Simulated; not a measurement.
# Simulated STM of Ir(110)-(3x1)-Au, longbridge site, part 2 of 3

Wanted: filled- and empty-state images of Ir(110)-(3x1)-Au, longbridge site.

Plane-wave DFT, PBE-D3(BJ), built-in PAW (the session's first sound run).

So far, work function, upper face (eV): step 2 (relaxation) 4.88.

### Step 3. Images and spectra

This step: plane-wave DFT, PBE-D3(BJ), built-in PAW; Tersoff-Hamann images.

In the Tersoff-Hamann model the current follows the density of the states between the Fermi level and the bias, at the tip's place. That density is a faint tail, so the mesh is dense, empty bands are added and converged tightly, and narrow windows give the spectrum.

Contents of input.yaml:

```yaml
crystal:
  lattice:
    - [3.84, 0.0, 0.0]
    - [0.0, 8.1458701193, 0.0]
    - [0.0, 0.0, 24.5026360633]
  atoms:
    - { symbol: Ir, position: [0.0, 0.0, 0.3469014508] }
    - { symbol: Ir, position: [0.0, 0.33333333, 0.3469014508] }
    - { symbol: Ir, position: [0.0, 0.66666667, 0.3469014508] }
    - { symbol: Ir, position: [0.5, 0.16666667, 0.4023095717] }
    - { symbol: Ir, position: [0.5, 0.5, 0.4023095717] }
    - { symbol: Ir, position: [0.5, 0.83333333, 0.4023095717] }
    - { symbol: Ir, position: [0.0, 0.0, 0.455235158] }
    - { symbol: Ir, position: [0.0, 0.333363764, 0.455023848] }
    - { symbol: Ir, position: [0.0, 0.666636236, 0.455023848] }
    - { symbol: Ir, position: [0.5, 0.1670539491, 0.5144853071] }
    - { symbol: Ir, position: [0.5, 0.5, 0.516812578] }
    - { symbol: Ir, position: [0.5, 0.8329460509, 0.5144853071] }
    - { symbol: Ir, position: [0.0, 0.0, 0.564759536] }
    - { symbol: Ir, position: [0.0, 0.3338942271, 0.562659131] }
    - { symbol: Ir, position: [0.0, 0.6661057729, 0.562659131] }
    - { symbol: Au, position: [0.5, 0.0, 0.6377849178] }
kpoints:
  mp_grid: { grid: [16, 8, 1] }
hamiltonian:
  xc: pbe
  dispersion: d3bj
scf:
  occupations: { method: fermi_dirac, width: 0.05 }
  convergence: { dr2_threshold: 1.0e-09 }
  n_extra_bands: 31
efield:
  axis: 3
  dipole_correction: true
  ramp_position: 0.97
  ramp_width: 0.06
output:
  band_densities:
    - { e_range: [-0.1, 0] }
    - { e_range: [-0.5, 0] }
    - { e_range: [-1.0, 0] }
    - { e_range: [0, 0.1] }
    - { e_range: [0, 0.5] }
    - { e_range: [0, 1.0] }
    - { e_range: [-2.0, -1.8] }
    - { e_range: [-1.8, -1.6] }
    - { e_range: [-1.6, -1.4] }
    - { e_range: [-1.4, -1.2] }
    - { e_range: [-1.2, -1.0] }
    - { e_range: [-1.0, -0.8] }
    - { e_range: [-0.8, -0.6] }
    - { e_range: [-0.6, -0.4] }
    - { e_range: [-0.4, -0.2] }
    - { e_range: [-0.2, 0.0] }
    - { e_range: [0.0, 0.2] }
    - { e_range: [0.2, 0.4] }
    - { e_range: [0.4, 0.6] }
    - { e_range: [0.6, 0.8] }
    - { e_range: [0.8, 1.0] }
    - { e_range: [1.0, 1.2] }
    - { e_range: [1.2, 1.4] }
    - { e_range: [1.4, 1.6] }
    - { e_range: [1.6, 1.8] }
    - { e_range: [1.8, 2.0] }
  band_residual_tolerance: 0.0001
  dos: { projected: true, e_range: [-5, 4] }
  write_potential: true
  write_density: true
  volumetric_format: npy
```

Command:

```
$ dft run input.yaml --threads 4 --pin off --max-ram 6144MiB --backend cpu --events-out ev --progress --plain --runs-dir out
```

Numbers of over 12 decimals in the logs are rounded to 6 here.

What it wrote:

```text
[...]
Crystal: 16 atoms, lattice volume = 766.446 Å³
Basis set: ecut = 420 eV, 15023 PW (Γ)
Bands: 168, of which v1, the nominal top of the filled ones, is band 137 counted from 1 (136 counted from 0)
Symmetry: 4 space group operations
[...]
k-points: 45 of 128
[...]
SCF iter   1: F=—  HF=-192175.388010 eV  |F-HF|=—  |Δ(HF+E_count)|=         —  Δρ=7.27e-3  dr2=2.54e0  ethr=1.77e-3  p=0.021 e·Å  D=4.90e-3 V/Å  ΔV_dip=-0.12 eV  dr2_dipole=6.76e-1  V_vac-E_F(+/−)=4.60/4.72 eV  ⟨swp⟩=7.7  Hψ=31614  notcnv=0  defer=308
[...]
SCF iter  13: F=-192175.342696 eV  HF=-192175.342696 eV  |F-HF|=4.66e-10  |Δ(HF+E_count)|=  6.40e-10  Δρ=3.31e-8  dr2=1.49e-11  ethr=1.00e-12  p=0.017 e·Å  D=4.07e-3 V/Å  ΔV_dip=-0.10 eV  dr2_dipole=1.93e-14  V_vac-E_F(+/−)=4.89/4.99 eV  ⟨swp⟩=3.0  Hψ=17240  notcnv=0
SCF 1 converged in 13 iterations: F = -192175.342696 eV  dr2 = 1.49e-11
[...]
NSCF: frozen V_eff on 33 k-points
efield: sawtooth ramp at fractional position 0.9700 (kept from the solve that this one continues, or follows in the run), width 0.0600; the density the first Hamiltonian is built on has a dipole p = 0.017 e·Å; the dipole correction subtracts the counter field D = 4.07e-3 V/Å, which shifts the + side's vacuum level by -0.10 eV against the − side's; the planar-averaged density in the ramp window peaks in size at 3.6e-6 e/Å³
WARN: The input density's exchange-correlation potential varies sharply where the density is thin. Do not read a vacuum level from v_tot or v_xc, or from such a field of the output density. On a cell that repeats whose density bears no net charge and no dipole along the vacuum's axis use v_es (v_loc + v_h of the components); under efield.dipole_correction with no amplitude use v_es + v_field, which holds any external [...]
SCF converged after 13 iterations
an eigenvalue changed by more than its tolerance at an iteration that met the thresholds in force, so the SCF went on 2 times: the last check was not made
the last check of whether an eigenvalue changes by more than its tolerance under the output density was not made (no_room)
Free energy (F): -192175.342696 eV
[...]
Internal energy: -192175.150822 eV  (E = F + TS)
E sigma→0 (E₀):  -192175.246759 eV
Entropy (-TS):   -0.191873 eV (-11.992 meV/atom)
Fermi energy:    4.092399 eV
Dipole field:    D = 0.004068 V/Å  (p = 0.017230 e·Å, saw-weighted, corrected)
Work function:   Φ+ = 4.8904 eV   Φ− = 4.9901 eV
[...]
--- Band table (eV; the first three rows and the last of 45) ---
  k-point 0: bands = [... 133 lower, 3.8420, 3.8487, 4.1284, 4.1820, 4.3940, 4.4187, 4.4319, 4.4946, ... 27 higher]
  k-point 1: bands = [... 133 lower, 3.9507, 4.0295, 4.0296, 4.1068, 4.1878, 4.2554, 4.3936, 4.4568, ... 27 higher]
  k-point 2: bands = [... 133 lower, 3.8889, 3.9894, 4.0368, 4.0828, 4.1555, 4.3412, 4.3675, 4.4987, ... 27 higher]
  k-point 44: bands = [... 133 lower, 3.5844, 3.6655, 3.9895, 4.1023, 4.1227, 4.2941, 4.3007, 4.4917, ... 27 higher]
--- Band densities, each state counted as filled ---
  window                                       electrons  max residual (eV)  cut levels
  e_range: [-0.1, 0]                            2.828125             3.1e-6           0
  e_range: [-0.5, 0]                           10.640625             3.1e-6           0
  e_range: [-1, 0]                             19.828125             3.1e-6           0
  e_range: [0, 0.1]                             2.000000             7.0e-6           0
  e_range: [0, 0.5]                            10.125000             1.4e-5           0
  e_range: [0, 1]                              20.968750             3.8e-5           0
  e_range: [-2, -1.8]                           4.937500             1.1e-6           0
  e_range: [-1.8, -1.6]                         4.015625             1.4e-6           0
  e_range: [-1.6, -1.4]                         3.859375             1.1e-6           0
  e_range: [-1.4, -1.2]                         4.234375             1.2e-6           0
  e_range: [-1.2, -1]                           4.218750             1.2e-6           0
  e_range: [-1, -0.8]                           3.812500             1.4e-6           0
  e_range: [-0.8, -0.6]                         3.437500             1.4e-6           0
  e_range: [-0.6, -0.4]                         3.625000             2.0e-6           0
  e_range: [-0.4, -0.2]                         3.734375             1.6e-6           0
  e_range: [-0.2, 0]                            5.218750             3.1e-6           0
  e_range: [0, 0.2]                             3.750000             1.0e-5           0
  e_range: [0.2, 0.4]                           4.062500             1.2e-5           0
  e_range: [0.4, 0.6]                           4.359375             3.8e-5           0
  e_range: [0.6, 0.8]                           4.500000             2.6e-5           0
  e_range: [0.8, 1]                             4.296875             1.1e-5           0
  e_range: [1, 1.2]                             3.265625             1.4e-5           0
  e_range: [1.2, 1.4]                           2.171875             2.3e-5           0
  e_range: [1.4, 1.6]                           1.515625             9.9e-6           0
  e_range: [1.6, 1.8]                           1.234375             1.3e-5           0
  e_range: [1.8, 2]                             0.968750             6.5e-6           0
```

Wall time 5.3 min (4 threads of Intel Xeon Platinum 8488C (Sapphire Rapids), shared host); peak memory 5.1 GiB.

The column dr2 measures how far the density is from self-consistency, as an energy; F and HF (Harris–Foulkes) agree once it is small.

Numbers from this step:

```yaml
energy_at_zero_smearing: -192175.2468 eV
work_function_upper_face: 4.890 eV
work_function_lower_face: 4.990 eV
dipole_along_the_normal: 0.01723 e·Å
decay_constant_at_minus_0p1_v: 1.195 Å⁻¹
decay_constant_at_minus_0p5_v: 1.210 Å⁻¹
decay_constant_at_minus_1_v: 1.229 Å⁻¹
decay_constant_at_plus_0p1_v: 1.251 Å⁻¹
decay_constant_at_plus_0p5_v: 1.199 Å⁻¹
decay_constant_at_plus_1_v: 1.160 Å⁻¹
step_between_the_vacuum_levels: -0.09968 eV
```

Tip height over the top atom over a1 and a2. Constant current at the density 5.655e-06 e/Å^3, sample bias +0.1 V.

Ten even steps from '0' (1.90 Å) to '9' (3.41 Å), each cell a mean:
```
999999999999999999999999999
999999999999999999999999999
888888888888888888888888888
777777777777777777777777777
666666666666666666666666666
555555554444444444445555555
333333333332222223333333333
222222222111111111122222222
111111111100000000111111111
111111100000000000000111111
111111000000000000000011111
111111000000000000000011111
111111111000000000011111111
222222211111111111111222222
333333333222222222233333333
444444444444433444444444444
666666666555555555566666666
777777777777777777777777777
888888888888888888888888888
999999999999999999999999999
999999999999999999999999999
999999999999999999999999999
```
Columns: a1 from 0 to 0.963; rows upwards: a2 from 0 to 0.967.

Tip height over the top atom over a1 and a2. Constant current at the density 2.654e-07 e/Å^3, sample bias +0.5 V.

Ten even steps from '_' (4.15 Å) to '@' (5.32 Å), each cell a mean:
```
@@@@@@@@@@@@@@@@@@@@@@@@@@@@@@@@@@@@@@@@@@@@@@@@@@@@@@
@@@@@@@@@@@@@@@@@@@@@@@@@@@@@@@@@@@@@@@@@@@@@@@@@@@@@@
@@@@@@@@@@@@@@@@@@@@@@%%%%%%%%%%%%@@@@@@@@@@@@@@@@@@@@
%%%%%%%%%%%%%%%%%%%%%%%%%%%%%%%%%%%%%%%%%%%%%%%%%%%%%%
######################################################
******************++++++++++++++++++++****************
======================================================
------------------------------------------------------
::::::............................................::::
..........____________________________________........
______________________________________________________
......____________________________________________....
......................................................
::::::::::::::::::::::::::::::::::::::::::::::::::::::
======================================================
++++++++++++++++++++++++++++++++++++++++++++++++++++++
########****************************************######
%%%%%%%%%%%%%%%%%%%%################%%%%%%%%%%%%%%%%%%
%%%%%%%%%%%%%%%%%%%%%%%%%%%%%%%%%%%%%%%%%%%%%%%%%%%%%%
@@@@@@@@@@@@@@@@@@@@@@@@@@@@@@@@@@@@@@@@@@@@@@@@@@@@@@
@@@@@@@@@@@@@@@@@@@@@@@@@@@@@@@@@@@@@@@@@@@@@@@@@@@@@@
@@@@@@@@@@@@@@@@@@@@@@@@@@@@@@@@@@@@@@@@@@@@@@@@@@@@@@
```
Columns: a1 from 0 to 0.963; rows upwards: a2 from 0 to 0.967.

Tip height over the top atom over a1 and a2. Constant current at the density 6.957e-08 e/Å^3, sample bias -0.1 V.

Ten even steps from '_' (4.29 Å) to '@' (5.31 Å), each cell a mean:
```
@@@@@@@@@@@@@@@@@@@@@@@@@@@@@@@@@@@@@@@@@@@@@@@@@@@@@@
@@@@@@@@@@@@@@@@@@@@@@@@@@@@@@@@@@@@@@@@@@@@@@@@@@@@@@
@@@@@@%%%%%%%%%%%%%%%%%%%%%%%%%%%%%%%%%%%%%%%%%%%%@@@@
%%%%%%%%%%%%%%############################%%%%%%%%%%%%
##############****************************############
++++++++++++++++++++++++++++++++++++++++++++++++++++++
======================================================
--------------::::::::::::::::::::::::::::------------
......................................................
....________________________________________________..
______________________________________________________
______________________________________________________
......................................................
::::::::::::::::::::::::::::::::::::::::::::::::::::::
================------------------------==============
++++++++++++++++++++++++++++++++++++++++++++++++++++++
******************************************************
######################################################
%%%%%%%%%%%%%%%%%%%%%%%%%%%%%%%%%%%%%%%%%%%%%%%%%%%%%%
@@@@@@@@@@@@@@@@@@@@@@@@@@@@@@@@@@@@@@@@@@@@@@@@@@@@@@
@@@@@@@@@@@@@@@@@@@@@@@@@@@@@@@@@@@@@@@@@@@@@@@@@@@@@@
@@@@@@@@@@@@@@@@@@@@@@@@@@@@@@@@@@@@@@@@@@@@@@@@@@@@@@
```
Columns: a1 from 0 to 0.963; rows upwards: a2 from 0 to 0.967.

Tip height over the top atom over a1 and a2. Constant current at the density 4.388e-07 e/Å^3, sample bias -0.5 V.

Ten even steps from '_' (4.08 Å) to '@' (5.33 Å), each cell a mean:
```
@@@@@@@@@@@@@@@@@@@@@@@@@@@@@@@@@@@@@@@@@@@@@@@@@@@@@@
@@@@@@@@@@@@@@@@@@@@@@@@@@@@@@@@@@@@@@@@@@@@@@@@@@@@@@
%%%%%%%%%%%%@@@@@@@@@@@@@@@@@@@@@@@@@@@@@@@@%%%%%%%%%%
%%%%%%%%%%%%%%%%%%%%%%%%%%%%%%%%%%%%%%%%%%%%%%%%%%%%%%
######################################################
******************************************************
======================================================
------------------------------------------------------
......................................................
______________________________________________________
______________________________________________________
______________________________________________________
......................................................
::::::::::::::::::::::::::::::::::::::::::::::::::::::
======================================================
++++++++++++++++++++++++++++++++++++++++++++++++++++++
********########################################******
######%%%%%%%%%%%%%%%%%%%%%%%%%%%%%%%%%%%%%%%%%%%%####
%%%%%%%%%%%%%%%%%%%%%%%%%%%%%%%%%%%%%%%%%%%%%%%%%%%%%%
@@@@@@@@@@@@@@@@@@@@@@@@@@@@@@@@@@@@@@@@@@@@@@@@@@@@@@
@@@@@@@@@@@@@@@@@@@@@@@@@@@@@@@@@@@@@@@@@@@@@@@@@@@@@@
@@@@@@@@@@@@@@@@@@@@@@@@@@@@@@@@@@@@@@@@@@@@@@@@@@@@@@
```
Columns: a1 from 0 to 0.963; rows upwards: a2 from 0 to 0.967.

Density over a1 and a2. Constant height 5 Å over the top atom, sample bias +0.5 V.

Values in units of 1e-7 e/Å³, 12 rows by 16 columns, each cell a mean:
```
5.5 5.5 5.5 5.5 5.5 5.4 5.4 5.4 5.4 5.4 5.4 5.4 5.5 5.5 5.5 5.5
4.3 4.2 4.2 4.2 4.2 4.2 4.1 4.1 4.1 4.1 4.2 4.2 4.2 4.2 4.2 4.3
2.6 2.6 2.6 2.6 2.6 2.5 2.5 2.5 2.5 2.5 2.5 2.6 2.6 2.6 2.6 2.6
1.5 1.5 1.4 1.4 1.4 1.4 1.4 1.4 1.4 1.4 1.4 1.4 1.4 1.4 1.5 1.5
0.8 0.8 0.8 0.7 0.7 0.7 0.7 0.7 0.7 0.7 0.7 0.7 0.7 0.7 0.8 0.8
0.5 0.5 0.5 0.5 0.5 0.5 0.5 0.5 0.5 0.5 0.5 0.5 0.5 0.5 0.5 0.5
0.6 0.6 0.6 0.6 0.6 0.5 0.5 0.5 0.5 0.5 0.5 0.5 0.6 0.6 0.6 0.6
1.0 1.0 1.0 0.9 0.9 0.9 0.9 0.9 0.9 0.9 0.9 0.9 0.9 1.0 1.0 1.0
1.9 1.9 1.9 1.9 1.8 1.8 1.8 1.8 1.8 1.8 1.8 1.8 1.8 1.9 1.9 1.9
3.2 3.2 3.2 3.2 3.2 3.1 3.1 3.1 3.1 3.1 3.1 3.2 3.2 3.2 3.2 3.2
4.9 4.8 4.8 4.8 4.8 4.8 4.7 4.7 4.7 4.7 4.7 4.8 4.8 4.8 4.8 4.8
5.8 5.8 5.8 5.7 5.7 5.7 5.7 5.6 5.6 5.7 5.7 5.7 5.7 5.8 5.8 5.8
```
Columns: a1 from 0 to 0.963; rows upwards: a2 from 0 to 0.967.

Table of local density of states 4 A over the top atom by energy, zero at the Fermi level; values in e/(Å³ eV):

```tsv
energy (eV)	mean over the cell	over Au (atom 16)	over Ir (atom 13)
-1.90	3.3e-6	1.1e-5	6.1e-6
-1.70	4.0e-6	1.4e-5	6.7e-6
-1.50	7.6e-6	2.4e-5	1.5e-5
-1.30	2.4e-6	7.0e-6	4.1e-6
-1.10	2.2e-6	6.3e-6	4.6e-6
-0.90	2.8e-6	8.0e-6	5.6e-6
-0.70	3.0e-6	8.4e-6	5.9e-6
-0.50	5.8e-6	1.6e-5	1.2e-5
-0.30	1.3e-5	3.9e-5	2.9e-5
-0.10	8.1e-6	2.0e-5	1.9e-5
-0.05	7.7e-6	1.7e-5	1.9e-5
0.05	4.7e-6	1.0e-5	1.2e-5
0.10	3.9e-6	8.8e-6	9.3e-6
0.30	9.4e-6	2.4e-5	2.4e-5
0.50	5.8e-6	1.4e-5	1.2e-5
0.70	1.3e-5	3.8e-5	3.2e-5
0.90	6.5e-6	2.0e-5	1.3e-5
1.10	9.0e-6	2.6e-5	1.8e-5
1.30	5.0e-5	1.5e-4	9.6e-5
1.50	7.2e-5	2.0e-4	1.5e-4
1.70	6.5e-5	1.7e-4	1.2e-4
1.90	3.6e-5	1.0e-4	6.0e-5
```

States from -1 to 0 eV. Table of planar mean of the window's density by height over the top atom:

```tsv
height over the top atom (Å)	planar mean of the window's density (e/Å³)
1.50	0.00234
1.75	0.00137
2.00	7.8e-4
2.25	4.4e-4
2.50	2.5e-4
2.75	1.4e-4
3.00	7.5e-5
3.25	4.1e-5
3.50	2.2e-5
3.75	1.2e-5
4.00	6.6e-6
4.25	3.5e-6
4.50	1.9e-6
4.75	1.0e-6
5.00	5.5e-7
5.25	3.0e-7
5.50	1.6e-7
5.75	8.6e-8
6.00	4.7e-8
6.25	2.5e-8
6.50	1.4e-8
6.75	7.5e-9
7.00	4.2e-9
```

Projected DOS per atom over height of the atomic layer and energy from the Fermi level. Layers: Ir3 Ir3 Ir3 Ir3 Ir3 Au from below.

Values in states/eV, 22 rows by 6 columns, each cell a mean:
```
0.20 0.23 0.25 0.23 0.22 0.07
0.19 0.21 0.22 0.21 0.22 0.11
0.23 0.27 0.22 0.24 0.23 0.16
0.28 0.34 0.23 0.33 0.28 0.21
0.23 0.25 0.22 0.26 0.22 0.14
0.31 0.32 0.29 0.33 0.32 0.33
0.53 0.66 0.69 0.76 0.69 0.46
1.28 1.32 1.51 1.29 1.23 0.23
1.66 1.23 1.31 1.18 1.61 0.29
1.74 1.38 0.93 1.24 1.51 0.43
1.64 1.15 0.76 1.13 1.38 0.53
1.69 0.97 0.97 1.06 1.14 0.47
1.67 1.12 1.24 1.05 1.28 0.74
1.63 0.83 1.03 0.87 1.47 1.41
2.12 0.76 1.01 0.85 1.86 2.07
1.35 0.71 0.66 0.76 1.05 3.19
1.55 1.38 1.09 1.43 1.22 5.26
1.78 1.52 1.52 1.55 1.29 3.82
1.57 1.32 1.65 1.43 1.46 2.97
1.10 1.23 1.04 1.03 1.12 2.27
1.07 1.43 0.82 1.25 1.53 1.82
1.08 1.50 0.96 1.21 1.47 0.83
```
Columns: height of the atomic layer (Å) from 8.5 to 15.6 (not evenly spaced); rows upwards: energy from the Fermi level (eV) from -4.97 to 3.92.

(Continued in part 3 of 3.)

[Logs are printed without paths, hosts, clocks, repeated set-up lines and the standing remarks that a program may print on its own settings, such as how far it seeks lower states.]

[Hosts, paths, dates, database ids (printed as entryN), source tags and the programs' standing remarks are cut or masked in the printed files.]
